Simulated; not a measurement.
# How the conductance of NbN/SiC/TiC changes with thickness, part 7 of 7

Wanted: T(E), the conductance and its decay constant for NbN/SiC/TiC. The lower electrode is NbN rock salt(111), the upper one TiC rock salt(111); the barrier is SiC zinc blende(111) (whole bilayers). In the first transport cell, after relaxation, the nearest pair of electrode and barrier is N–C at 3.62 Å, at a slant, too long for a bond, at the lower face and C–Si at 2.31 Å, at a slant, at the upper one. A gap without bonds adds to the barrier. All share a net of side 3.125 Å, which strains the lower electrode by +0.0 %, the upper one by +2.1 % and the barrier by +0.9 %, against typed lattice constants near PBE's. The first steps treat the bulk electrodes alone.

PBE DFT, plane waves, PAW files (the session's first sound run).

So far. Step 12 (Conductance on a fine mesh, atomic planes in the …): G = 6.2e12 S/m² (1/G = 0.163 Ω µm²), 0.56 times the step before of this kind, a change inside the error estimates. The largest error estimate is 153 %, from the leads' potential steps. In the worse lead the potential repeats within 52 meV, which the program flags as too much for a lead, so G carries that doubt. Step 14 (Decay with thickness): From the end points alone, β = ln(8.03e+13 / 6.15e+12) / 17.43 Å = 2.57 / 17.43 Å = 0.15 Å⁻¹.

**16. A check of the settings, 34 atoms**

This step: PBE DFT, plane waves, PAW files; ballistic transmission by layer matching between semi-infinite leads; changed: output.transmission.leads = null.

System of this step: NbN/SiC/TiC. The cell holds 34 atoms: 8 N, 7 Nb, 10 C, 2 Si and 7 Ti. Its edges and angles: a = 3.125 Å, b = 3.125 Å, c = 56.257 Å, α = 90.0°, β = 90.0°, γ = 120.0°. Regions: left electrode, 15 atoms (8 N and 7 Nb); barrier, 4 atoms (2 C and 2 Si); right electrode, 15 atoms (8 C and 7 Ti). Vacuum lies along c.

This run repeats an earlier one, its twin (the conductance run, 4 atomic planes between the electrodes), with one setting changed (output.transmission.leads; files written aside). It is meant to test whether the program finds a usable lead, or takes the one named. Where the input is shown as a difference, that is against the step before, not the twin.

input.yaml reads:

```yaml
crystal:
  lattice:
    - [3.125, 0.0, 0.0]
    - [-1.5625, 2.7063293868, 0.0]
    - [0.0, 0.0, 56.2571690979]
  atoms:
    - { symbol: "N", position: [0.66666667, 0.33333333, 0.1244285859] }
    - { symbol: Nb, position: [0.0, 0.0, 0.1471192759] }
    - { symbol: "N", position: [0.33333333, 0.66666667, 0.1698099659] }
    - { symbol: Nb, position: [0.66666667, 0.33333333, 0.192500656] }
    - { symbol: "N", position: [0.0, 0.0, 0.215191346] }
    - { symbol: Nb, position: [0.33333333, 0.66666667, 0.237882036] }
    - { symbol: "N", position: [0.66666667, 0.33333333, 0.260572726] }
    - { symbol: Nb, position: [0.0, 0.0, 0.283263416] }
    - { symbol: "N", position: [0.33333333, 0.66666667, 0.305954106] }
    - { symbol: Nb, position: [0.66666667, 0.33333333, 0.328644796] }
    - { symbol: "N", position: [0.0, 0.0, 0.351335486] }
    - { symbol: Nb, position: [0.33333333, 0.66666667, 0.374026176] }
    - { symbol: "N", position: [0.66666667, 0.33333333, 0.396716866] }
    - { symbol: Nb, position: [0.0, 0.0, 0.419407556] }
    - { symbol: "N", position: [0.33333333, 0.66666667, 0.4358651287] }
    - { symbol: C, position: [0.66666667, 0.33333333, 0.4915904568] }
    - { symbol: Si, position: [0.0, 0.0, 0.4978544897] }
    - { symbol: C, position: [0.0, 0.0, 0.5334013632] }
    - { symbol: Si, position: [0.33333333, 0.66666667, 0.5465728277] }
    - { symbol: C, position: [0.66666667, 0.33333333, 0.5722695244] }
    - { symbol: Ti, position: [0.0, 0.0, 0.5898692635] }
    - { symbol: C, position: [0.33333333, 0.66666667, 0.611846352] }
    - { symbol: Ti, position: [0.66666667, 0.33333333, 0.6338234405] }
    - { symbol: C, position: [0.0, 0.0, 0.655800529] }
    - { symbol: Ti, position: [0.33333333, 0.66666667, 0.6777776175] }
    - { symbol: C, position: [0.66666667, 0.33333333, 0.699754706] }
    - { symbol: Ti, position: [0.0, 0.0, 0.7217317945] }
    - { symbol: C, position: [0.33333333, 0.66666667, 0.743708883] }
    - { symbol: Ti, position: [0.66666667, 0.33333333, 0.7656859715] }
    - { symbol: C, position: [0.0, 0.0, 0.78766306] }
    - { symbol: Ti, position: [0.33333333, 0.66666667, 0.8096401485] }
    - { symbol: C, position: [0.66666667, 0.33333333, 0.831617237] }
    - { symbol: Ti, position: [0.0, 0.0, 0.8535943256] }
    - { symbol: C, position: [0.33333333, 0.66666667, 0.8755714141] }
kpoints:
  mp_grid: { grid: [12, 12, 1] }
scf:
  occupations: { method: fermi_dirac, width: 0.1 }
  max_iter: 150
hamiltonian:
  xc: pbe
output:
  transmission: { kmesh: [30, 30], e_range: [-0.26, 0.27], de: 0.0375 }
```

Command:

```
> dft run input.yaml --threads 4 --pin off --max-ram 12288MiB --backend cpu --events-out ev --progress --plain --runs-dir out
```

Numbers of over 12 decimals in the logs are rounded to 6 here.

What it wrote:

```text
[...]
Crystal: 34 atoms, lattice volume = 475.783 Å³
Basis set: ecut = 420 eV, 9237 PW (Γ)
Bands: 166, of which v1, the nominal top of the filled ones, is band 132 counted from 1 (131 counted from 0)
Symmetry: 6 space group operations
[...]
k-points: 19 of 144 (time reversal used)
[...]
SCF iter   1: F=—  HF=-56232.651885 eV  |F-HF|=—  |Δ(HF+E_count)|=         —  Δρ=1.18e-2  dr2=1.50e2  ethr=1.77e-3  ⟨swp⟩=6.4  Hψ=14373  notcnv=0
[...]
SCF iter  10: F=-56232.284423 eV  HF=-56232.284423 eV  |F-HF|=8.37e-8  |Δ(HF+E_count)|=   2.14e-9  Δρ=2.66e-6  dr2=9.49e-8  ethr=3.80e-11  ⟨swp⟩=10.7  Hψ=11514  notcnv=0
SCF 1 converged in 10 iterations: F = -56232.284423 eV  dr2 = 9.49e-8
[...]
transmission: 1038 of 10374 steps passed
transmission: 2076 of 10374 steps passed
[...]
transmission: 10374 of 10374 steps passed
SCF converged after 10 iterations
Free energy (F): -56232.284423 eV
[...]
Internal energy: -56231.834936 eV  (E = F + TS)
E sigma→0 (E₀):  -56232.059679 eV
Entropy (-TS):   -0.449488 eV (-13.220 meV/atom)
Fermi energy:    10.045734 eV
[...]
--- Band table (eV; the first three rows and the last of 19) ---
  k-point 0: bands = [... 128 lower, 9.6606, 9.6606, 9.9502, 9.9522, 9.9522, 10.2433, 10.4453, 10.4453, ... 30 higher]
  k-point 1: bands = [... 128 lower, 9.6343, 9.7697, 9.7894, 9.9405, 10.0146, 10.0929, 10.2082, 10.2455, ... 30 higher]
  k-point 2: bands = [... 128 lower, 9.4631, 9.8400, 9.8521, 9.9000, 9.9092, 10.1144, 10.2297, 10.2667, ... 30 higher]
  k-point 18: bands = [... 128 lower, 9.5988, 9.8520, 9.8900, 10.0330, 10.1185, 10.3237, 10.5316, 10.6395, ... 30 higher]
--- Transmission ---
  basis      : 73 plane waves across, 79 finite elements along
  points     : 91, standing for a mesh of 30 x 30
[...]
filled         : 25.0 meV under the level at which it is neutral
    channels       : 1.788889e0 a spin
[...]
slowest decay  : 0.0061 /Å at (0.2667, 0.1667)
[...]
filled         : 11.2 meV over the level at which it is neutral
    channels       : 4.100000e-1 a spin
[...]
slowest decay  : 0.0069 /Å at (0.1667, 0.0333)
  junction   : crystal 0 to crystal 1, 15.81 to 40.51 Å
    transmission   : 9.210549e-2 a spin
[...]
resistance     : 1.0792e-2 Ω µm² beyond half of each lead's own
  junction   : crystal 0 to crystal 0, 15.81 to 69.51 Å
    transmission   : 1.654119e-14 a spin
[...]
resistance     : 9.5543e10 Ω µm² beyond half of each lead's own
  junction   : crystal 1 to crystal 0, 42.99 to 69.51 Å
    transmission   : 7.975224e-15 a spin
[...]
resistance     : 1.7539e11 Ω µm² beyond half of each lead's own
  junction   : crystal 1 to crystal 1, 42.99 to 96.77 Å
    transmission   : 2.211558e-15 a spin
[...]
resistance     : 1.7513e11 Ω µm² beyond half of each lead's own
```

The job ended after 6.9 min (4 threads of Arm Neoverse V1, shared host; peak memory 2.5 GiB).

This number moved little. The conductance is 8.0e13 S/m² against 8.0e13 S/m² in the twin: no change within 1 %, at 2.1 times the CPU time.

Side by side:

```
                                           quantity  this run  sound run  difference
transmission at the Fermi level (a spin, zone mean)  0.092105   0.092103      2.6e-6
                         channels of the lower lead    1.7889     1.7956    -0.00667
             potential step in the lower lead (meV)      52.1       25.2        26.9
     ballistic conductance of the lower lead (S/m²)  1.661e15   1.663e15     -1.9e12
                        junction conductance (S/m²)  8.044e13   8.035e13      9.2e10
   resistance-area product beyond the leads (Ω um²)  0.010792   0.010807     -1.5e-5
```

One result that differs is the potential step in the lower lead, 52.1 meV against 25.2 meV.

**17. Summary of results**

```json
{
 "1/G at 7.67 Å gap": "0.0124 Ω um²",
 "1/G at 25.1 Å gap": "0.163 Ω um²",
 "decay constant β": "0.17 Å⁻¹"
}
```

**Reading.** A fit of ln G against d gives β = 0.17 Å⁻¹, and step by step the slopes are -0.23, 0.12, 0.23, 0.22, 0.22 and 0.24 Å⁻¹. They differ by more than a fifth, so the fit is an average; how much of this is a real bend and how much error of the runs wasn't traced. At the Fermi level the layers of the barrier in the wide-window run (6 planes) hold from 0.086 to 1.3 states an eV and atom: none is empty there, through tails of the electrodes' states or through bands of its own. The program's largest error estimate on these conductances is 196 %, from the leads' potential steps, in the run that gave 3.3e13 S/m², so that value may be off by a large factor, and what is derived from it shares the doubt. In 7 of these 7 runs a lead's potential steps by more than 25 meV, which the program flags as too much. No spin-orbit coupling, phonons, disorder or image charges enter; the interfaces are ordered, one cell wide and lattice-matched by strain. Semilocal gaps are too small, which can bring a band edge of the barrier nearer to the Fermi level than it is.

[Logs are printed without paths, hosts, clocks, repeated set-up lines and the standing remarks that a program may print on its own settings, such as how far it seeks lower states.]

[Hosts, paths, dates, database ids (printed as entryN), source tags and the programs' standing remarks are cut or masked in the printed files.]
